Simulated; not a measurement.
# SrTiO3 (001), TiO2 faces on Rh(100): work function and capacitance

How does SrTiO3 (001), TiO2 faces on Rh(100) act as a gate dielectric or work-function layer?

Method: plane-wave DFT, LDA, built-in PAW.

**1. Set-up**

The cell holds 8 atoms: 8 Rh. Cell: a = 3.905 Å, b = 3.905 Å, c = 23.577 Å, α = 90.0°, β = 90.0°, γ = 90.0°. Vacuum lies along c.

**2. The bare metal**

The metal alone, strained to the film's lattice, gives the work function from which the change is counted. The dipole correction removes the false field that a one-sided slab makes across the periodic vacuum, so each face gets a flat vacuum level of its own.

File input.yaml:

```yaml
crystal:
  lattice:
    - [3.905, 0.0, 0.0]
    - [0.0, 3.905, 0.0]
    - [0.0, 0.0, 23.5770546782]
  atoms:
    - { symbol: Rh, position: [0.0, 0.5, 0.3817270699] }
    - { symbol: Rh, position: [0.5, 0.0, 0.3817270699] }
    - { symbol: Rh, position: [0.0, 0.0, 0.46057569] }
    - { symbol: Rh, position: [0.5, 0.5, 0.46057569] }
    - { symbol: Rh, position: [0.0, 0.5, 0.53942431] }
    - { symbol: Rh, position: [0.5, 0.0, 0.53942431] }
    - { symbol: Rh, position: [0.0, 0.0, 0.6182729301] }
    - { symbol: Rh, position: [0.5, 0.5, 0.6182729301] }
kpoints:
  mp_grid: { grid: [10, 10, 1] }
hamiltonian:
  xc: lda
scf:
  occupations: { method: fermi_dirac, width: 0.1 }
  convergence: { dr2_threshold: 1.0e-09 }
efield:
  axis: 3
  dipole_correction: true
  ramp_position: 0.97
  ramp_width: 0.06
relax:
  f_tol: 0.01
  max_steps: 90
  constraints: [{ sites: [0, 1, 2, 3] }]
output:
  write_potential: true
  write_density: true
  volumetric_format: npy
```

Run with:

```bash
> dft run input.yaml --threads 4 --pin off --max-ram 12288MiB --backend cpu --events-out ev --progress --plain --runs-dir out
```

Numbers of over 12 decimals in the logs are rounded to 6 here.

Log:

```text
Engine: dft, aarch64-unknown-linux-gnu
Pseudopotentials: kind: paw
Pseudopotential: Rh, paw, valence charge 17, recommended cutoff 420 eV (normal), Rh.paw
Functional definition: SPW92
  exchange = slater_x
  correlation = pw_c
Crystal: 8 atoms, lattice volume = 359.527 Å³
Basis set: ecut = 420 eV, 7087 PW (Γ)
Bands: 82, of which v1, the nominal top of the filled ones, is band 68 counted from 1 (67 counted from 0)
Symmetry: 16 space group operations
k-points: 21 of 100
Non-local potential: Rh, projectors of the file, l = 0: 3, l = 1: 2, l = 2: 2, l = 3: 1
PAW form: soft (Blöchl's): semilocal exchange-correlation on the pseudo side does not see the compensation charge
PAW frozen core: Rh, regenerated for the run's functional, and the local potential with it (the file was generated under x = pbe(κ = 0.804, μ = 0.219515), c = pbe(β = 0.066725))
PAW one-centre angular grid: Rh, 590 points (default); XC on 64 Gauss nodes
Initial density: superposition of atomic densities (neutral atoms: chi_scale 0, normalization atom), corrected by the library's trained network
Initial wavefunctions: pseudopotential atomic-orbital guess
Functional: x = slater, c = lda
SCF iter   1: F=—  HF=-50222.812778 eV  |F-HF|=—  |Δ(HF+E_count)|=         —  Δρ=8.53e-3  dr2=4.17e-1  ethr=1.77e-3  p=0.000 e·Å  D=4.76e-14 V/Å  ΔV_dip=-0.00 eV  dr2_dipole=1.34e-8  V_vac-E_F(+/−)=4.98/4.98 eV  ⟨swp⟩=8.0  Hψ=7543  notcnv=0  defer=5
efield: sawtooth ramp at fractional position 0.9700 (set: `efield.ramp_position`, or a place that a band, a saddle search or an elastic batch's reference lends), width 0.0600; the density the first Hamiltonian is built on has a dipole p = 0.000 e·Å; the dipole correction subtracts the counter field D = 4.76e-14 V/Å, which shifts the + side's vacuum level by -0.00 eV against the − side's; the planar-averaged density in the ramp window peaks in size at 1.4e-5 e/Å³
preconditioner: auto → LDOS  [metal: Δε(μ)=0.013 eV  Ē_g=4.979 eV  σ=0.100 eV  W_gap=0.03  n_scr=80 (ndim 8)  ℏωp=16.6 eV  f_vac=0.616  D(μ)=15.89/eV (n_scr^D=140)  β→1.0]
SCF iter   2: F=—  HF=-50222.788680 eV  |F-HF|=—  |Δ(HF+E_count)|=   2.41e-2  Δρ=7.32e-3  dr2=1.66e-1  ethr=3.07e-4  p=-0.000 e·Å  D=-2.36e-5 V/Å  ΔV_dip=0.00 eV  dr2_dipole=2.61e-6  V_vac-E_F(+/−)=5.41/5.41 eV  ⟨swp⟩=3.2  Hψ=4132  notcnv=0  defer=23
SCF iter   3: F=—  HF=-50222.754085 eV  |F-HF|=—  |Δ(HF+E_count)|=   3.46e-2  Δρ=1.57e-3  dr2=1.01e-2  ethr=1.22e-4  p=0.000 e·Å  D=6.82e-6 V/Å  ΔV_dip=-0.00 eV  dr2_dipole=2.17e-6  V_vac-E_F(+/−)=5.35/5.35 eV  ⟨swp⟩=2.8  Hψ=3659  notcnv=0  defer=23
SCF iter   4: F=—  HF=-50222.752578 eV  |F-HF|=—  |Δ(HF+E_count)|=   1.51e-3  Δρ=3.63e-4  dr2=2.65e-3  ethr=7.40e-6  p=-0.000 e·Å  D=-1.97e-6 V/Å  ΔV_dip=0.00 eV  dr2_dipole=2.47e-9  V_vac-E_F(+/−)=5.40/5.40 eV  ⟨swp⟩=2.4  Hψ=2756  notcnv=0  defer=23
SCF iter   5: F=—  HF=-50222.752305 eV  |F-HF|=—  |Δ(HF+E_count)|=   2.73e-4  Δρ=1.49e-4  dr2=8.59e-5  ethr=1.95e-6  p=-0.000 e·Å  D=-2.45e-6 V/Å  ΔV_dip=0.00 eV  dr2_dipole=1.37e-8  V_vac-E_F(+/−)=5.42/5.42 eV  ⟨swp⟩=2.1  Hψ=2461  notcnv=0  defer=23
SCF iter   6: F=—  HF=-50222.752375 eV  |F-HF|=—  |Δ(HF+E_count)|=   7.04e-5  Δρ=4.46e-5  dr2=5.58e-6  ethr=6.31e-8  p=-0.000 e·Å  D=-9.17e-8 V/Å  ΔV_dip=0.00 eV  dr2_dipole=1.62e-8  V_vac-E_F(+/−)=5.43/5.43 eV  ⟨swp⟩=2.1  Hψ=2554  notcnv=0  defer=23
SCF iter   7: F=—  HF=-50222.752907 eV  |F-HF|=—  |Δ(HF+E_count)|=   5.32e-4  Δρ=1.32e-5  dr2=8.94e-7  ethr=4.10e-9  p=0.000 e·Å  D=3.42e-8 V/Å  ΔV_dip=-0.00 eV  dr2_dipole=1.26e-10  V_vac-E_F(+/−)=5.43/5.43 eV  ⟨swp⟩=2.3  Hψ=3109  notcnv=0  defer=23
SCF iter   8: F=—  HF=-50222.752908 eV  |F-HF|=—  |Δ(HF+E_count)|=   3.77e-7  Δρ=5.46e-6  dr2=1.82e-7  ethr=6.57e-10  p=-0.000 e·Å  D=-6.66e-7 V/Å  ΔV_dip=0.00 eV  dr2_dipole=3.81e-11  V_vac-E_F(+/−)=5.43/5.43 eV  ⟨swp⟩=2.3  Hψ=2512  notcnv=0  defer=23
SCF iter   9: F=—  HF=-50222.752908 eV  |F-HF|=—  |Δ(HF+E_count)|=   1.33e-7  Δρ=2.01e-6  dr2=2.51e-8  ethr=1.34e-10  p=0.000 e·Å  D=1.92e-7 V/Å  ΔV_dip=-0.00 eV  dr2_dipole=3.57e-12  V_vac-E_F(+/−)=5.44/5.44 eV  ⟨swp⟩=2.1  Hψ=2493  notcnv=0  defer=23
SCF iter  10: F=-50222.752908 eV  HF=-50222.752908 eV  |F-HF|=1.56e-8  |Δ(HF+E_count)|=   1.25e-8  Δρ=7.91e-7  dr2=8.36e-10  ethr=1.00e-12  p=-0.000 e·Å  D=-3.28e-8 V/Å  ΔV_dip=0.00 eV  dr2_dipole=6.90e-12  V_vac-E_F(+/−)=5.44/5.44 eV  ⟨swp⟩=7.6  Hψ=12681  notcnv=0
SCF 1 converged in 10 iterations: F = -50222.752908 eV  dr2 = 8.36e-10
  greatest PAW one-centre occupation: 1.000 electrons in one spin orbital (limit 2), on the Rh atom at site 3 (counted from 0), in its partial waves of l = 0
relax step   1: F+E_penalty+E_count = -50222.75290802 eV  Δ(F+E_penalty+E_count) = +0.000e0 eV  max|allowed force component| = 1.143e0 eV/Å  Δτ_max = 0.0000 Å  (10 SCF iters, accepted)
Initial density: handed on by an earlier stage of this run
Initial wavefunctions: those handed on with the density
SCF iter   1: F=—  HF=-50223.107587 eV  |F-HF|=—  |Δ(HF+E_count)|=         —  Δρ=1.96e-2  dr2=7.75e0  ethr=3.10e-3  p=-0.000 e·Å  D=-2.32e-6 V/Å  ΔV_dip=0.00 eV  dr2_dipole=2.03e0  V_vac-E_F(+/−)=5.39/5.39 eV  ⟨swp⟩=5.3  Hψ=4319  notcnv=0  defer=4
efield: sawtooth ramp at fractional position 0.9700 (set: `efield.ramp_position`, or a place that a band, a saddle search or an elastic batch's reference lends), width 0.0600; the density the first Hamiltonian is built on has a dipole p = -0.000 e·Å; the dipole correction subtracts the counter field D = -2.32e-6 V/Å, which shifts the + side's vacuum level by +0.00 eV against the − side's; the planar-averaged density in the ramp window peaks in size at 1.1e-5 e/Å³
preconditioner: auto → LDOS  [metal: Δε(μ)=0.027 eV  Ē_g=5.190 eV  σ=0.100 eV  W_gap=0.07  n_scr=80 (ndim 8)  ℏωp=16.6 eV  f_vac=0.624  D(μ)=16.07/eV (n_scr^D=140)  β→1.0]
SCF iter   2: F=—  HF=-50223.001501 eV  |F-HF|=—  |Δ(HF+E_count)|=   1.06e-1  Δρ=7.77e-3  dr2=4.61e-1  ethr=3.10e-3  p=-0.007 e·Å  D=-3.71e-3 V/Å  ΔV_dip=0.09 eV  dr2_dipole=1.08e-1  V_vac-E_F(+/−)=5.55/5.46 eV  ⟨swp⟩=2.0  Hψ=2307  notcnv=0  defer=24
SCF iter   3: F=—  HF=-50222.963805 eV  |F-HF|=—  |Δ(HF+E_count)|=   3.77e-2  Δρ=4.82e-3  dr2=7.91e-2  ethr=3.39e-4  p=0.005 e·Å  D=2.48e-3 V/Å  ΔV_dip=-0.06 eV  dr2_dipole=5.29e-5  V_vac-E_F(+/−)=5.39/5.44 eV  ⟨swp⟩=2.2  Hψ=3001  notcnv=0  defer=25
SCF iter   4: F=—  HF=-50222.949130 eV  |F-HF|=—  |Δ(HF+E_count)|=   1.47e-2  Δρ=9.08e-4  dr2=6.93e-3  ethr=5.82e-5  p=-0.001 e·Å  D=-5.70e-4 V/Å  ΔV_dip=0.01 eV  dr2_dipole=1.96e-5  V_vac-E_F(+/−)=5.47/5.45 eV  ⟨swp⟩=2.3  Hψ=2709  notcnv=0  defer=25
[...]
SCF iter   7: F=—  HF=-50222.954356 eV  |F-HF|=—  |Δ(HF+E_count)|=   1.46e-6  Δρ=3.54e-6  dr2=5.61e-8  ethr=4.83e-10  p=-0.002 e·Å  D=-9.80e-4 V/Å  ΔV_dip=0.02 eV  dr2_dipole=2.10e-9  V_vac-E_F(+/−)=5.47/5.45 eV  ⟨swp⟩=2.0  Hψ=2353  notcnv=0  defer=26
SCF iter   8: F=—  HF=-50222.954357 eV  |F-HF|=—  |Δ(HF+E_count)|=   3.61e-7  Δρ=1.27e-6  dr2=1.26e-8  ethr=4.12e-11  p=-0.002 e·Å  D=-9.80e-4 V/Å  ΔV_dip=0.02 eV  dr2_dipole=1.84e-9  V_vac-E_F(+/−)=5.47/5.45 eV  ⟨swp⟩=2.4  Hψ=2858  notcnv=0  defer=26
SCF iter   9: F=—  HF=-50222.954357 eV  |F-HF|=—  |Δ(HF+E_count)|=   6.50e-8  Δρ=5.34e-7  dr2=3.27e-9  ethr=9.28e-12  p=-0.002 e·Å  D=-9.80e-4 V/Å  ΔV_dip=0.02 eV  dr2_dipole=1.66e-10  V_vac-E_F(+/−)=5.47/5.45 eV  ⟨swp⟩=1.7  Hψ=2166  notcnv=0  defer=26
SCF iter  10: F=-50222.954357 eV  HF=-50222.954357 eV  |F-HF|=9.90e-10  |Δ(HF+E_count)|=   4.24e-9  Δρ=2.14e-7  dr2=2.33e-10  ethr=1.00e-12  p=-0.002 e·Å  D=-9.79e-4 V/Å  ΔV_dip=0.02 eV  dr2_dipole=4.53e-12  V_vac-E_F(+/−)=5.47/5.45 eV  ⟨swp⟩=8.6  Hψ=10430  notcnv=0
SCF 3 converged in 10 iterations: F = -50222.954357 eV  dr2 = 2.33e-10
relax step   3: F+E_penalty+E_count = -50222.95435682 eV  Δ(F+E_penalty+E_count) = -4.348e-3 eV  max|allowed force component| = 1.345e-2 eV/Å  Δτ_max = 0.0135 Å  (10 SCF iters, accepted)
SCF iter   1: F=—  HF=-50222.953822 eV  |F-HF|=—  |Δ(HF+E_count)|=         —  Δρ=8.62e-5  dr2=1.89e-5  ethr=1.14e-6  p=-0.002 e·Å  D=-9.79e-4 V/Å  ΔV_dip=0.02 eV  dr2_dipole=2.92e-6  V_vac-E_F(+/−)=5.47/5.45 eV  ⟨swp⟩=2.0  Hψ=2634  notcnv=0  defer=26
efield: sawtooth ramp at fractional position 0.9700 (set: `efield.ramp_position`, or a place that a band, a saddle search or an elastic batch's reference lends), width 0.0600; the density the first Hamiltonian is built on has a dipole p = -0.002 e·Å; the dipole correction subtracts the counter field D = -9.79e-4 V/Å, which shifts the + side's vacuum level by +0.02 eV against the − side's; the planar-averaged density in the ramp window peaks in size at 1.5e-5 e/Å³
preconditioner: auto → LDOS  [metal: Δε(μ)=0.009 eV  Ē_g=5.203 eV  σ=0.100 eV  W_gap=0.02  n_scr=80 (ndim 8)  ℏωp=16.6 eV  f_vac=0.623  D(μ)=15.94/eV (n_scr^D=140)  β→1.0]
SCF iter   2: F=—  HF=-50222.953808 eV  |F-HF|=—  |Δ(HF+E_count)|=   1.36e-5  Δρ=3.28e-5  dr2=7.28e-6  ethr=1.39e-8  p=-0.002 e·Å  D=-9.71e-4 V/Å  ΔV_dip=0.02 eV  dr2_dipole=1.57e-6  V_vac-E_F(+/−)=5.47/5.45 eV  ⟨swp⟩=2.2  Hψ=3305  notcnv=0  defer=26
SCF iter   3: F=—  HF=-50222.954370 eV  |F-HF|=—  |Δ(HF+E_count)|=   5.62e-4  Δρ=1.66e-5  dr2=1.06e-6  ethr=5.35e-9  p=-0.002 e·Å  D=-9.59e-4 V/Å  ΔV_dip=0.02 eV  dr2_dipole=1.46e-8  V_vac-E_F(+/−)=5.47/5.45 eV  ⟨swp⟩=2.1  Hψ=2787  notcnv=0  defer=26
SCF iter   4: F=—  HF=-50222.954370 eV  |F-HF|=—  |Δ(HF+E_count)|=   5.85e-8  Δρ=4.80e-6  dr2=8.96e-8  ethr=7.82e-10  p=-0.002 e·Å  D=-9.59e-4 V/Å  ΔV_dip=0.02 eV  dr2_dipole=2.95e-9  V_vac-E_F(+/−)=5.47/5.45 eV  ⟨swp⟩=3.0  Hψ=3169  notcnv=0  defer=26
SCF iter   5: F=—  HF=-50222.954370 eV  |F-HF|=—  |Δ(HF+E_count)|=   4.73e-8  Δρ=1.53e-6  dr2=2.38e-8  ethr=6.58e-11  p=-0.002 e·Å  D=-9.60e-4 V/Å  ΔV_dip=0.02 eV  dr2_dipole=4.64e-9  V_vac-E_F(+/−)=5.47/5.45 eV  ⟨swp⟩=2.1  Hψ=2842  notcnv=0  defer=26
SCF iter   6: F=—  HF=-50222.954371 eV  |F-HF|=—  |Δ(HF+E_count)|=   3.04e-8  Δρ=6.50e-7  dr2=2.15e-9  ethr=1.75e-11  p=-0.002 e·Å  D=-9.59e-4 V/Å  ΔV_dip=0.02 eV  dr2_dipole=5.97e-11  V_vac-E_F(+/−)=5.47/5.45 eV  ⟨swp⟩=1.4  Hψ=1763  notcnv=0  defer=26
SCF iter   7: F=-50222.954371 eV  HF=-50222.954371 eV  |F-HF|=2.91e-10  |Δ(HF+E_count)|=   4.67e-9  Δρ=1.56e-7  dr2=1.39e-10  ethr=1.00e-12  p=-0.002 e·Å  D=-9.59e-4 V/Å  ΔV_dip=0.02 eV  dr2_dipole=4.79e-12  V_vac-E_F(+/−)=5.47/5.45 eV  ⟨swp⟩=9.0  Hψ=10771  notcnv=0
SCF 4 converged in 7 iterations: F = -50222.954371 eV  dr2 = 1.39e-10
relax step   4: F+E_penalty+E_count = -50222.95437052 eV  Δ(F+E_penalty+E_count) = -1.370e-5 eV  max|allowed force component| = 2.190e-4 eV/Å  Δτ_max = 0.0012 Å  (7 SCF iters, accepted)
NSCF: frozen V_eff on 21 k-points
the band table was solved once a step of the walk had ended and its energy, with any forces and stress, was formed, with the checks that follow a solve (8344 applications of the Hamiltonian). They found nothing against the state; the energy, forces and stress were not computed again (output.eigenvalues in the input reference)
WARN: The output density's exchange-correlation potential varies sharply where the density is thin. Do not read a vacuum level from v_tot or v_xc, or from such a field of the output density. On a cell that repeats whose density bears no net charge and no dipole along the vacuum's axis use v_es (v_loc + v_h of the components); under efield.dipole_correction with no amplitude use v_es + v_field, which holds any externa [...]
SCF converged after 7 iterations
Free energy (F): -50222.954371 eV
Harris-Foulkes:  -50222.954371 eV  (|F-HF|=2.91e-10)
Internal energy: -50222.440081 eV  (E = F + TS)
E sigma→0 (E₀):  -50222.697226 eV
Entropy (-TS):   -0.514289 eV (-64.286 meV/atom)
Fermi energy:    2.965750 eV
Dipole field:    D = -0.000957 V/Å  (p = -0.001902 e·Å, saw-weighted, corrected)
Work function:   Φ+ = 5.4683 eV   Φ− = 5.4457 eV
Levels:          The Fermi level and band energies are counted from a zero that moves with the ramp; work functions are not
--- Per-component energies (eV) ---
  E_band       = -3263.200752
  E_kinetic    = 4575.012165
  E_local      = -224173.479042  (includes V_loc(G=0)·N_el)
  E_nonlocal   = 2892.753993
  E_hartree    = 108925.501847
  E_xc         = -1753.625917
  E_vxc        = -2210.480059  (∫ρ·V_xc dr)
  E_paw        = -27714.254865  (= ΣΔE_a)
  E_vpaw       = -2198.010770  (= ΣTr[D̂ρ^β])
  E_aug_tail   = 0.006133  (compensation charges beyond the density's cutoff)
  E_efield     = 0.000001  (sawtooth field / dipole correction)
  E_vefield    = -0.007413  (∫n·V_field dr)
  E_ewald      = 87020.665747
  E_core_change = 4.979857  (= ΣΔE_core)
  E_smearing   = -0.514289  (= −TS)
  E_closure    = 0.000000  (closes the sum)
  Σ components = -50222.954371   (vs F -50222.954371, Δ=0.00e0)
--- Forces (eV/Å), atoms counted from 1 ---
  atom   1  Rh     0.00000000    -0.00000000     1.05974102
  atom   2  Rh     0.00000000    -0.00000000     1.05974102
  atom   3  Rh    -0.00000000     0.00000000    -1.06017685
  atom   4  Rh    -0.00000000     0.00000000    -1.06017685
  atom   5  Rh     0.00000000     0.00000000     0.00021903
  atom   6  Rh     0.00000000     0.00000000     0.00021903
  atom   7  Rh     0.00000000    -0.00000000     0.00011569
  atom   8  Rh     0.00000000    -0.00000000     0.00011569
  max |Σ_I F_I| component: 2.02e-4 eV/Å
--- Band table (eV; the first three rows and the last of 21) ---
  k-point 0: bands = [... 64 lower, 3.1625, 3.2789, 3.2938, 3.3113, 3.4907, 3.5867, 3.6706, 3.7237, ... 10 higher]
  k-point 1: bands = [... 64 lower, 3.0567, 3.1113, 3.1812, 3.2593, 3.3003, 3.5015, 3.5059, 3.5273, ... 10 higher]
  k-point 2: bands = [... 64 lower, 2.7636, 2.7827, 2.8144, 2.9043, 3.1688, 3.1840, 3.2225, 3.5584, ... 10 higher]
  k-point 20: bands = [... 64 lower, 2.6820, 2.6820, 2.7853, 2.7853, 3.5910, 3.5910, 3.6165, 3.6165, ... 10 higher]
--- Relaxed structure (4 steps of the walk, 4 accepted, 0 SCFs on fresh bases) ---
  F+E_penalty+E_count = -50222.95437052 eV   max|allowed force component| = 2.190e-4 eV/Å
  atoms:
    - { symbol: Rh, position: [0.0, 0.500000, 0.3817270699] }
    - { symbol: Rh, position: [0.500000, 0.0, 0.3817270699] }
    - { symbol: Rh, position: [0.0, 0.0, 0.46057569] }
    - { symbol: Rh, position: [0.500000, 0.500000, 0.46057569] }
    - { symbol: Rh, position: [-2.0935889611496086e-18, 0.500000, 0.537640] }
    - { symbol: Rh, position: [0.500000, 0, 0.537640] }
    - { symbol: Rh, position: [-9.242048418757765e-18, 0, 0.610394] }
    - { symbol: Rh, position: [0.500000, 0.500000, 0.610394] }
```

Wall time 64 s (4 threads of Arm Neoverse V1, shared host); peak memory 1 GiB; 4.1 min of CPU time.

Relaxation path:

```csv
step,energy less that of the first step (eV),largest force component (eV/Å)
1,0.0000,1.1428
2,-0.1971,0.2170
3,-0.2014,0.0134
4,-0.2015,0.0002
```

The run keeps the 16 symmetry operations that it works with, so distortions that break them were not tested.

The atoms that moved most (Å):

```csv
atom,dx,dy,dz,length
Rh7,0.000,0.000,-0.186,0.186
Rh8,0.000,0.000,-0.186,0.186
Rh5,0.000,0.000,-0.042,0.042
Rh6,0.000,0.000,-0.042,0.042
```

Numbers from this step:

| Property | Result |
| --- | --- |
| energy at zero smearing | -50222.6972 eV |
| work function, upper face | 5.468 eV |
| work function, lower face | 5.446 eV |
| dipole along the normal | -0.001902 e·Å |
| step between the vacuum levels | 0.02256 eV |

Running mean over 1.859 and then 3.905 Å of the planar mean; the ramp of the sawtooth is left out. Table of electron's electrostatic potential energy less the Fermi level by z:

```csv
z (Å),electron's electrostatic potential energy less the Fermi level (eV)
3.0,5.45
3.5,5.44
4.0,5.44
4.5,5.43
5.0,5.39
5.5,5.24
6.0,4.64
6.5,3.26
7.0,1.24
7.5,-0.961
8.0,-3.20
8.5,-5.44
9.0,-7.68
9.5,-9.80
10.0,-11.4
10.5,-12.2
11.0,-12.5
11.5,-12.8
12.0,-13.0
12.5,-13.1
13.0,-12.8
13.5,-11.9
14.0,-10.1
14.5,-7.88
15.0,-5.54
15.5,-3.06
16.0,-0.596
16.5,1.69
17.0,3.63
17.5,4.85
18.0,5.31
18.5,5.43
19.0,5.46
19.5,5.47
20.0,5.47
20.5,5.47
```

The relaxation took 4 steps and lowered the energy by 0.20 eV; the largest force on the free atoms ends at 2.2e-4 eV/Å.

The work function of the upper face is 5.47 eV.

(Continued in part 2 of 5.)

[Logs are printed without paths, hosts, clocks, repeated set-up lines and the standing remarks that a program may print on its own settings, such as how far it seeks lower states.]

[Hosts, paths, dates, database ids (printed as entryN), source tags and the programs' standing remarks are cut or masked in the printed files.]

[Maps of the electrostatic potential energy from the program leave out the sawtooth potential of an applied field or a dipole correction, so their vacuum need not be flat; planar profiles and work functions include it.]
